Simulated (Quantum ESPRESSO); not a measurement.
# Dipole at the next field: H-GeGe-H chair, 1 layer

Method. Quantum ESPRESSO 7.5, PBE, GBRV ultrasoft; sawtooth field along the normal with dipole correction, ions clamped, threshold 1e-9 Ry; cell area 14.353 Å².

| field (V/Å) | dipole (e Å a cell) |
| --- | --- |
| 0 | 0.00000 |
| 0.1 | 0.03017 |
| 0.2 | 0.06036 |

**Question.** What is the dipole at 0.4 V/Å, and what electrostatic thickness 4πα/A follows from the rows?

**Fit.** The slope is (0.06036 − (0.00000))/0.2 = 0.3018 e Å²/V, so 4πα/A = 180.95 × 0.3018/14.353 = 3.80 Å. Linear response gives p = 0.00000 + 0.3018 × (0.4) = 0.12072 e Å; a parabola through the three rows gives 0.12080.

**Check.** p = 0.12088 e Å. The line misses by 0.1 % of the induced dipole and the parabola by 0.1 %. The response is linear over this range.

Caveats: Electrons alone respond; local and semilocal functionals tend to overscreen.

Wall times in the study that this comes from, which may hold more runs than are used here (Quantum ESPRESSO's pw.x, SCF, PBE, GeH, 4 atoms, k-mesh 12×12×1, cutoff 40 Ry): 4 runs, 43 to 58 s each, on 4 MPI ranks of Arm Neoverse V1, shared host.
